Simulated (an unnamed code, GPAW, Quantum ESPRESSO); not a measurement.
# Photoemission of graphene with a substitutional Fe in every 8 sites, part 6 of 10

What would XPS and angle-resolved spectra of graphene with a substitutional Fe in every 8 sites look like?

unnamed code, Quantum ESPRESSO 7.5 and GPAW 26.7.0; DFT, PBEsol, plane-wave PAW, default files, scalar-relativistic (the session's first sound run).

So far, work function, upper face (eV): step 2 (the plain sheet, PBEsol) 4.34; step 3 (relaxing the atoms, PBEsol) 2.94; step 4 (bands, DOS and potential, PBEsol) 2.92; step 5 (with LDA) 3.22; step 7 (Quantum ESPRESSO: planar potential) 2.97.

## (8) Projected DOS and spectra

Level of this step: DFT, PBEsol, plane waves, ultrasoft GBRV pseudopotentials, scalar-relativistic (Quantum ESPRESSO).

projwfc.x splits the states by atom and shell, which the spectra need, since each shell has its own cross section.

Contents of projwfc.in:

```
&projwfc
  prefix = 'pes'
  outdir = './tmp'
  filpdos = 'pes'
  ngauss = 0
  degauss = 0.01102
  DeltaE = 0.05
  Emin = -30.87
  Emax = 11.13
/
```

Launch:

```
$ OMP_NUM_THREADS=1 mpirun -n 4 projwfc.x -in projwfc.in > projwfc.out
```

Output:

```text
[banner, memory and clock lines left out]
Program PROJWFC v.7.5 starts

          URL

     ./tmp/pes.save/

     IMPORTANT: XC functional enforced from input :
     Exchange-correlation= PBESOL
                           (   1   4  10   8   0   0   0)
     Any further DFT definition will be discarded
     Please, verify this is what you really want

     Check: negative core charge=   -0.000008

     negative rho (up, down):  1.360E-03 1.359E-03

     Adding external electric field

     Computed dipole along edir(3) :
        Dipole                0.3958 Ry au,          1.0059 Debye
        Dipole field          0.0024 Ry au,

        Potential amp.       -0.1268 Ry
        Total length         26.4883 bohr

     Adding external electric field

     Computed dipole along edir(3) :
        Dipole                0.3958 Ry au,          1.0059 Debye
        Dipole field          0.0024 Ry au,

        Potential amp.       -0.1268 Ry
        Total length         26.4883 bohr

     Gaussian broadening (read from input): ngauss,degauss=   0    0.011020

     Calling projwave ....
     one sub-group per band group will be used

     linear algebra parallelized on   4 procs

  Problem Sizes
  natomwfc =           41
  nx       =           21
  nbnd     =           32
  nkstot   =          148
  npwx     =         2284
  nkb      =           74

     Atomic states used for projection
     (read from pseudopotential files):

     state #   1: atom   1 (Fe ), wfc  1 (l=0 m= 1)
     state #   2: atom   1 (Fe ), wfc  2 (l=1 m= 1)
     state #   3: atom   1 (Fe ), wfc  2 (l=1 m= 2)
     state #   4: atom   1 (Fe ), wfc  2 (l=1 m= 3)
     state #   5: atom   1 (Fe ), wfc  3 (l=2 m= 1)
     state #   6: atom   1 (Fe ), wfc  3 (l=2 m= 2)
     state #   7: atom   1 (Fe ), wfc  3 (l=2 m= 3)
     state #   8: atom   1 (Fe ), wfc  3 (l=2 m= 4)
     state #   9: atom   1 (Fe ), wfc  3 (l=2 m= 5)
     state #  10: atom   1 (Fe ), wfc  4 (l=0 m= 1)
     state #  11: atom   1 (Fe ), wfc  5 (l=1 m= 1)
     state #  12: atom   1 (Fe ), wfc  5 (l=1 m= 2)
     state #  13: atom   1 (Fe ), wfc  5 (l=1 m= 3)
     state #  14: atom   2 (C  ), wfc  1 (l=0 m= 1)
     state #  15: atom   2 (C  ), wfc  2 (l=1 m= 1)
     state #  16: atom   2 (C  ), wfc  2 (l=1 m= 2)
     state #  17: atom   2 (C  ), wfc  2 (l=1 m= 3)
     state #  18: atom   3 (C1 ), wfc  1 (l=0 m= 1)
     state #  19: atom   3 (C1 ), wfc  2 (l=1 m= 1)
     state #  20: atom   3 (C1 ), wfc  2 (l=1 m= 2)
     state #  21: atom   3 (C1 ), wfc  2 (l=1 m= 3)
     state #  22: atom   4 (C1 ), wfc  1 (l=0 m= 1)
     state #  23: atom   4 (C1 ), wfc  2 (l=1 m= 1)
     state #  24: atom   4 (C1 ), wfc  2 (l=1 m= 2)
     state #  25: atom   4 (C1 ), wfc  2 (l=1 m= 3)
     state #  26: atom   5 (C1 ), wfc  1 (l=0 m= 1)
     state #  27: atom   5 (C1 ), wfc  2 (l=1 m= 1)
     state #  28: atom   5 (C1 ), wfc  2 (l=1 m= 2)
     state #  29: atom   5 (C1 ), wfc  2 (l=1 m= 3)
     state #  30: atom   6 (C1 ), wfc  1 (l=0 m= 1)
     state #  31: atom   6 (C1 ), wfc  2 (l=1 m= 1)
     state #  32: atom   6 (C1 ), wfc  2 (l=1 m= 2)
     state #  33: atom   6 (C1 ), wfc  2 (l=1 m= 3)
     state #  34: atom   7 (C1 ), wfc  1 (l=0 m= 1)
     state #  35: atom   7 (C1 ), wfc  2 (l=1 m= 1)
     state #  36: atom   7 (C1 ), wfc  2 (l=1 m= 2)
     state #  37: atom   7 (C1 ), wfc  2 (l=1 m= 3)
     state #  38: atom   8 (C1 ), wfc  1 (l=0 m= 1)
     state #  39: atom   8 (C1 ), wfc  2 (l=1 m= 1)
     state #  40: atom   8 (C1 ), wfc  2 (l=1 m= 2)
     state #  41: atom   8 (C1 ), wfc  2 (l=1 m= 3)

 k =   0.0000000000  0.0000000000  0.0000000000
==== e(   1) =   -86.95016 eV ====
     psi = 0.962*[#   1]+0.006*[#  29]+0.005*[#  24]+0.005*[#  40]+0.003*[#  22]
          +0.003*[#  26]+0.003*[#  38]+0.003*[#  23]+0.003*[#  27]+0.003*[#  39]
          +0.002*[#  25]+0.002*[#  41]+0.001*[#  10]
    |psi|^2 = 1.000
==== e(   2) =   -53.35935 eV ====
     psi = 0.991*[#   2]+0.002*[#  29]+0.001*[#  24]+0.001*[#  40]
    |psi|^2 = 1.000
==== e(   3) =   -53.23150 eV ====
     psi = 0.590*[#   3]+0.396*[#   4]+0.003*[#  24]+0.002*[#  23]+0.002*[#  22]
          +0.001*[#  29]
    |psi|^2 = 1.000
==== e(   4) =   -53.23056 eV ====
     psi = 0.590*[#   4]+0.396*[#   3]+0.003*[#  40]+0.002*[#  39]+0.002*[#  29]
          +0.002*[#  38]+0.001*[#  27]+0.001*[#  26]
    |psi|^2 = 1.000
==== e(   5) =   -19.61424 eV ====
     psi = 0.157*[#  14]+0.143*[#  18]+0.143*[#  30]+0.143*[#  34]+0.096*[#  22]
          +0.096*[#  26]+0.096*[#  38]+0.043*[#  10]+0.029*[#  11]+0.013*[#  29]
          +0.010*[#  24]+0.010*[#  40]+0.003*[#  25]+0.003*[#  41]+0.001*[#   1]

    |psi|^2 = 0.989
==== e(   6) =   -14.99493 eV ====
     psi = 0.229*[#  18]+0.153*[#  30]+0.115*[#  38]+0.108*[#  25]+0.077*[#  26]
          +0.070*[#  17]+0.057*[#  28]+0.048*[#  16]+0.028*[#  24]+0.026*[#  40]
          +0.015*[#  37]+0.008*[#  29]+0.008*[#  32]+0.007*[#  34]+0.006*[#  20]
          +0.006*[#   8]+0.005*[#  13]+0.004*[#   9]+0.004*[#  22]+0.004*[#  12]
          +0.003*[#  36]+0.003*[#  41]+0.003*[#  33]+0.001*[#  19]
    |psi|^2 = 0.993
==== e(   7) =   -14.99466 eV ====
     psi = 0.252*[#  34]+0.127*[#  22]+0.106*[#  30]+0.105*[#  41]+0.082*[#  28]
          +0.070*[#  16]+0.054*[#  26]+0.048*[#  17]+0.031*[#  18]+0.020*[#  40]
          +0.018*[#  24]+0.016*[#  21]+0.016*[#  38]+0.011*[#  32]+0.006*[#   9]
          +0.006*[#  29]+0.005*[#  12]+0.005*[#  36]+0.004*[#   8]+0.004*[#  13]
          +0.002*[#  20]+0.002*[#  33]+0.001*[#  35]
    |psi|^2 = 0.993
==== e(   8) =   -14.58471 eV ====
     psi = 0.264*[#  14]+0.187*[#  33]+0.140*[#  20]+0.140*[#  36]+0.047*[#  21]
          +0.047*[#  37]+0.031*[#  38]+0.031*[#  22]+0.031*[#  26]+0.020*[#  29]
          +0.015*[#  24]+0.015*[#  40]+0.005*[#  25]+0.005*[#  41]+0.003*[#  10]

    |psi|^2 = 0.985
==== e(   9) =   -12.83136 eV ====
     psi = 0.193*[#  37]+0.142*[#  38]+0.099*[#  32]+0.097*[#  26]+0.070*[#  17]
          +0.060*[#  20]+0.056*[#  25]+0.047*[#  36]+0.047*[#  16]+0.030*[#  28]
          +0.026*[#  13]+0.023*[#  33]+0.018*[#  24]+0.017*[#  12]+0.013*[#  18]
          +0.012*[#   7]+0.009*[#  30]+0.008*[#   6]+0.006*[#  41]+0.004*[#  22]
          +0.004*[#  21]+0.003*[#  40]+0.002*[#   4]+0.001*[#   3]
    |psi|^2 = 0.990
==== e(  10) =   -12.83121 eV ====
     psi = 0.190*[#  21]+0.157*[#  22]+0.147*[#  32]+0.070*[#  16]+0.065*[#  26]
          +0.051*[#  41]+0.047*[#  17]+0.045*[#  28]+0.043*[#  36]+0.030*[#  20]
          +0.026*[#  12]+0.020*[#  38]+0.017*[#  13]+0.016*[#  40]+0.015*[#  33]
[...]
+0.002*[#  18]+0.001*[#   4]+0.001*[#  24]+0.001*[#  25]
    |psi|^2 = 0.990
[...]
psi = 0.991*[#   2]+0.002*[#  29]+0.001*[#  24]+0.001*[#  40]
[...]
+0.001*[#  29]
[...]
+0.002*[#  38]+0.001*[#  26]+0.001*[#  27]
[...]
+0.001*[#   7]+0.001*[#  31]
[...]
+0.009*[#   9]+0.008*[#  21]+0.008*[#  37]+0.002*[#   6]
[...]
+0.003*[#   8]+0.002*[#   7]+0.001*[#  11]
[...]
+0.003*[#  10]+0.002*[#   8]+0.001*[#  29]+0.001*[#  11]
[...]
+0.003*[#  24]+0.003*[#   9]
[...]
+0.003*[#  34]+0.003*[#  30]+0.002*[#  13]+0.001*[#  33]
[...]
+0.002*[#  38]
[...]
+0.001*[#  27]
[...]
+0.004*[#   9]+0.001*[#   3]+0.001*[#  23]+0.001*[#  39]
[...]
+0.002*[#  24]+0.001*[#  40]
[...]
+0.002*[#  38]+0.001*[#  25]+0.001*[#  41]
[...]
+0.002*[#  10]+0.002*[#  26]
[...]
+0.002*[#   9]
[...]
+0.002*[#  25]+0.002*[#  41]+0.001*[#  17]
[...]
+0.001*[#  21]+0.001*[#  29]+0.001*[#  37]
[...]
+0.001*[#  21]+0.001*[#  37]+0.001*[#  28]
[...]
+0.006*[#  35]+0.005*[#   8]+0.001*[#  30]
[...]
+0.001*[#  34]+0.001*[#  41]+0.001*[#   4]
[...]
+0.004*[#  35]+0.002*[#  31]+0.001*[#   5]
[...]
+0.001*[#  23]
[...]
k =   0.0000000000  0.1924500897  0.0000000000
[...]
psi = 0.991*[#   2]+0.002*[#  29]+0.001*[#  24]+0.001*[#  40]
[...]
+0.001*[#  29]
[...]
+0.001*[#   7]
[...]
+0.007*[#  38]+0.003*[#   6]
[...]
+0.002*[#  19]+0.002*[#  35]
[...]
+0.004*[#  32]+0.001*[#   3]
[...]
+0.001*[#  38]
[...]
+0.001*[#  40]+0.001*[#  11]
[...]
+0.001*[#  38]
[...]
+0.002*[#  30]+0.001*[#  33]
[...]
+0.001*[#  33]+0.001*[#   4]
[...]
+0.001*[#  38]+0.001*[#  17]
[...]
+0.001*[#  29]
[...]
k =   0.0000000000  0.2886751346  0.0000000000
[...]
psi = 0.991*[#   2]+0.002*[#  29]+0.001*[#  24]+0.001*[#  40]
[...]
+0.001*[#  29]
[...]
+0.003*[#  40]+0.002*[#   3]
[...]
+0.001*[#   4]
[...]
+0.003*[#  37]+0.003*[#  13]
[...]
k =   0.0000000000  0.3849001795  0.0000000000
[...]
psi = 0.990*[#   2]+0.002*[#  29]+0.001*[#  24]+0.001*[#  40]
[...]
k =   0.0000000000  0.4811252244  0.0000000000
[...]
psi = 0.990*[#   2]+0.002*[#  29]+0.002*[#  24]+0.001*[#  40]
[...]
k =   0.0000000000 -0.5773502692  0.0000000000
[...]
psi = 0.990*[#   2]+0.002*[#  29]+0.002*[#  24]+0.002*[#  40]
[...]
k =   0.0833333333  0.0481125224  0.0000000000
[...]
psi = 0.991*[#   2]+0.002*[#  29]+0.001*[#  24]+0.001*[#  40]
[...]
+0.001*[#  23]+0.001*[#  27]
[...]
k =   0.0833333333  0.1443375673  0.0000000000
[...]
+0.003*[#  23]+0
[... cut ...]
*[#  22]+0.006*[#  26]+0.005*[#  34]+0.005*[#  10]+0.005*[#  30]
[...]
+0.001*[#  21]+0.001*[#  23]
[...]
+0.001*[#  31]
[...]
+0.002*[#  28]+0.002*[#  25]
[...]
+0.001*[#  13]
[...]
+0.003*[#  20]+0.003*[#  16]+0.002*[#  33]+0.001*[#  36]
[...]
+0.001*[#  24]+0.001*[#  20]
[...]
+0.001*[#  12]
[...]
+0.002*[#  30]+0.002*[#  34]+0.001*[#  25]+0.001*[#   9]
[...]
+0.002*[#  16]+0.001*[#  25]+0.001*[#  33]+0.001*[#   7]
[...]
+0.002*[#  29]+0.001*[#  22]+0.001*[#  26]
[...]
k =  -0.5000000000 -0.1924500897  0.0000000000
[...]
+0.002*[#  26]+0.002*[#  38]+0.001*[#  25]+0.001*[#  32]
[...]
psi = 0.990*[#   2]+0.002*[#  29]+0.002*[#  24]+0.002*[#  40]
[...]
+0.001*[#  29]+0.001*[#  41]
[...]
+0.002*[#  29]+0.001*[#  26]+0.001*[#  27]
[...]
+0.002*[#   6]+0.002*[#  10]+0.002*[#  32]+0.002*[#  11]
[...]
+0.002*[#  14]+0.002*[#   6]
[...]
+0.002*[#   7]+0.002*[#   8]+0.002*[#  12]
[...]
+0.002*[#  12]+0.002*[#   6]+0.001*[#  11]
[...]
+0.001*[#  35]
[...]
+0.002*[#   9]+0.001*[#  12]+0.001*[#   6]
[...]
+0.002*[#  41]+0.002*[#  17]+0.002*[#  18]+0.002*[#  33]
[...]
+0.001*[#  32]
[...]
+0.001*[#  39]
[...]
+0.001*[#  32]+0.001*[#   3]+0.001*[#  37]
[...]
+0.002*[#  11]+0.001*[#  26]+0.001*[#  22]
[...]
+0.002*[#  26]+0.001*[#  31]
[...]
==== e(  19) =    -3.51755 eV ====
     psi = 0.200*[#   7]+0.101*[#  39]+0.099*[#   5]+0.068*[#   6]+0.062*[#  31]
[...]
+0.001*[#  38]
    |psi|^2 = 0.993
==== e(  20) =    -2.71111 eV ====
     psi = 0.170*[#  39]+0.109*[#  15]+0.101*[#   5]+0.088*[#   7]+0.068*[#   9]
[...]
+0.001*[#   1]
    |psi|^2 = 0.988
==== e(  21) =    -1.32255 eV ====
     psi = 0.316*[#   9]+0.310*[#   5]+0.106*[#   6]+0.058*[#   8]+0.057*[#  19]
[...]
+0.001*[#  27]+0.001*[#  30]+0.001*[#  34]
    |psi|^2 = 0.978
==== e(  22) =    -1.18546 eV ====
     psi = 0.415*[#   8]+0.138*[#   9]+0.132*[#   7]+0.097*[#  35]+0.080*[#  31]
[...]
+0.001*[#  12]+0.001*[#  21]
    |psi|^2 = 0.976
==== e(  23) =    -0.00401 eV ====
     psi = 0.217*[#   5]+0.202*[#  11]+0.125*[#  39]+0.082*[#  15]+0.072*[#   9]
[...]
|psi|^2 = 0.975
==== e(  24) =     0.78779 eV ====
     psi = 0.264*[#  12]+0.196*[#   6]+0.088*[#   9]+0.080*[#  13]+0.060*[#  40]
[...]
|psi|^2 = 0.960
==== e(  25) =     1.84323 eV ====
     psi = 0.238*[#  11]+0.091*[#  10]+0.087*[#  15]+0.085*[#  19]+0.066*[#  39]
          +0.051*[#  23]+0.045*[#  27]+0.035*[#   5]+0.032*[#  31]+0.032*[#  35]
          +0.019*[#   7]+0.017*[#  29]+0.016*[#   9]+0.016*[#   8]+0.010*[#  13]
          +0.008*[#  40]+0.006*[#   6]+0.005*[#  25]+0.004*[#  24]+0.004*[#  41]
          +0.002*[#  34]+0.001*[#  26]+0.001*[#  16]+0.001*[#  18]
    |psi|^2 = 0.880
==== e(  26) =     2.13187 eV ====
     psi = 0.197*[#  13]+0.155*[#   7]+0.139*[#  29]+0.089*[#  24]+0.070*[#  12]
          +0.061*[#  25]+0.050*[#   6]+0.038*[#   8]+0.018*[#   9]+0.016*[#  11]
          +0.013*[#  26]+0.012*[#  22]+0.009*[#  41]+0.009*[#  21]+0.008*[#  23]
          +0.008*[#  10]+0.007*[#  28]+0.006*[#  17]+0.006*[#  31]+0.006*[#  40]
          +0.006*[#  19]+0.005*[#  39]+0.005*[#  15]+0.005*[#   5]+0.004*[#  20]
          +0.004*[#  30]+0.004*[#  34]+0.004*[#  35]+0.004*[#  16]+0.002*[#  14]
          +0.002*[#  27]+0.002*[#  33]+0.001*[#  36]+0.001*[#  18]
    |psi|^2 = 0.972
==== e(
```

This step gave:

```
share of occupied states in no projected shell : 0.0079 of the occupied states in the window
DOS at the Fermi level                         : 1.376 states/eV/cell
```

Maxima picked by a test of local sharpness, so broad peaks and shoulders can be missing; peaks within 0.45 eV of a curve's cut are left out. Valence peaks, by row:

```
photon energy (eV)  binding energy (eV)  height (% of the maximum within 13 eV)  main shell  its share (%)
              21.2                 10.3                                    24.2        C 2p          92.41
              21.2                6.254                                   66.35        C 2p          96.08
              21.2                5.404                                   90.43        C 2p          94.77
              21.2                4.454                                   56.13        C 2p          89.99
              21.2                3.704                                    69.7        C 2p           87.4
              21.2                1.704                                   65.14        C 2p          75.83
              21.2                0.304                                     100       Fe 3d          58.27
              40.8                 14.7                                   5.949        C 2p          52.69
              40.8                5.354                                   25.96        C 2p          75.31
              40.8                4.454                                    19.5        C 2p          59.63
              40.8                3.654                                   27.44        C 2p          50.76
              40.8                2.954                                   26.22       Fe 3d          57.56
              40.8                1.654                                   35.69       Fe 3d          68.19
              40.8                0.304                                     100       Fe 3d          90.34
              1487                14.75                                    9.16        C 2s           92.4
              1487                12.65                                   7.491        C 2s          87.13
              1487                5.354                                   11.37       Fe 3d          51.73
              1487                4.454                                   11.76       Fe 3d          65.22
              1487                3.604                                   17.17       Fe 3d          83.14
              1487                2.904                                   19.21       Fe 3d          85.65
              1487                1.654                                   28.21       Fe 3d          93.14
              1487                0.304                                     100       Fe 3d          97.54
              2150                17.95                                   12.12        C 2s          94.54
              2150                14.75                                   12.71        C 2s          92.84
              2150                 12.7                                   10.36        C 2s          87.89
              2150                5.354                                   13.42       Fe 3d          43.36
              2150                4.454                                   13.38       Fe 3d          56.74
              2150                2.954                                   20.49       Fe 3d          78.72
              2150                1.654                                    28.7       Fe 3d          90.63
              2150                0.304                                     100       Fe 3d          96.56
              9252                17.95                                   52.48        C 2s          90.87
              9252                14.75                                   54.69        C 2s          89.74
              9252                 12.7                                   45.92        C 2s          82.37
              9252                 10.5                                   31.86        C 2s          81.82
              9252                5.454                                   50.15       Fe 4s          52.59
              9252                4.454                                   41.51       Fe 4s          48.96
              9252                3.154                                   54.59       Fe 4s          65.37
              9252                1.654                                   40.55       Fe 3d          52.86
              9252                0.304                                     100       Fe 3d          79.56
```

Spectra as before, but with a recipe of its own (widths, and in some runs the light), which changes peak heights and what is resolved: Gaussian 0.15 eV, Lorentzian 0.1 eV plus 0.08 times the binding energy, unpolarised light, analyser at 54.7°, emission 60° from the normal, Fermi edge at 20 K; some photon energies differ too.

(Continued in part 7 of 10.)

[Logs are printed without paths, hosts, clocks, repeated set-up lines and the standing remarks that a program may print on its own settings, such as how far it seeks lower states.]

[Hosts, paths, dates, database ids (printed as entryN), source tags and the programs' standing remarks are cut or masked in the printed files.]

[Maps of the electrostatic potential energy from the unnamed code leave out the sawtooth potential of an applied field or a dipole correction, so their vacuum need not be flat; work functions include it.]
